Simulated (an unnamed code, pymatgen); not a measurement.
## Indexing a powder pattern

A single-phase powder gives the lines below with X-rays of λ = 1 Å. It contains Au, S and H.

Calculated pattern (pymatgen): kinematic powder X-ray diffraction, neutral independent atoms without anomalous dispersion, Lorentz-polarisation factor of an unpolarised beam without monochromator, no thermal factor. Listed are lines of intensity 1 or more between 0° and 25°.

```tsv
2θ (°)	d (Å)	I
5.976	9.5921	7.1
11.968	4.7961	55.0
12.180	4.7131	100.0
16.015	3.5892	9.9
17.333	3.3183	21.0
17.993	3.1974	2.6
19.447	2.9604	29.0
20.234	2.8464	2.0
20.362	2.8288	3.5
20.930	2.7528	20.9
21.299	2.7057	6.0
22.896	2.5192	38.9
24.069	2.3980	3.2
24.340	2.3718	19.1
24.500	2.3565	14.2
```

Q: What are the crystal system, the lattice parameters and the possible space groups?

The lines index on orthorhombic axes, where 1/d² = h²/a² + k²/b² + l²/c². Least squares over the listed lines gives 1/a² = 0.079952, 1/b² = 0.010868 and 1/c² = 0.034151 Å⁻².

```
2θ (°)  1/d² obs  hkl  1/d² calc
 5.976   0.01087  010    0.01087
11.968   0.04347  020    0.04347
12.180   0.04502  011    0.04502
16.015   0.07762  021    0.07762
17.333   0.09082  110    0.09082
17.993   0.09781  030    0.09781
19.447   0.11410  101    0.11410
20.234   0.12342  120    0.12342
20.362   0.12497  111    0.12497
20.930   0.13196  031    0.13196
21.299   0.13660  002    0.13660
22.896   0.15757  121    0.15758
24.069   0.17389  040    0.17389
24.340   0.17777  130    0.17777
24.500   0.18008  022    0.18008
```

Cell: a = 3.5366 Å, b = 9.5923 Å, c = 5.4112 Å; volume 183.6 Å³. The axes may be named in another order, which changes the symbols below.

In the true structure no condition holds for general hkl: the lattice is primitive. Further conditions: h0l: h+l=2n (conditions on zones mark glide planes, those on rows screw axes). Absences alone leave P2_1nm, Pmn2_1 and Pmnm; intensities must choose among them.

The lines alone don't give the cell's content. In the model, 2 formula units of HAuS2 fill the cell, 22.9 Å³ a site, density 4.74 g/cm³.

Structure used (HAuS2, Pmn2_1 (no. 31)):

```csv
site,atom,x,y,z
2a,Au,0,0.7729,0.2806
2a,S,0,0.1249,0.0045
2a,S,0,0.3368,0.5547
2a,H,1/2,0.7505,0.8453
```

A made-up structure: cell and coordinates come from a PBE relaxation of a made-up starting structure.

What the underlying runs cost (HAuS2), all on 4 threads of Intel Xeon Platinum 8559C (Emerald Rapids), shared host:

| program | run | level | atoms | k-mesh | cutoff | wall time |
| --- | --- | --- | --- | --- | --- | --- |
| pymatgen | X-ray powder pattern | – | – | – | – | 1.1 s |
| unnamed code | cell relaxation | PBE | 8 | 7×3×5 | 420 eV | 30 s |

[Logs are printed without paths, hosts, clocks, repeated set-up lines and the standing remarks that a program may print on its own settings, such as how far it seeks lower states.]

[A formula made up here can match a known compound.]
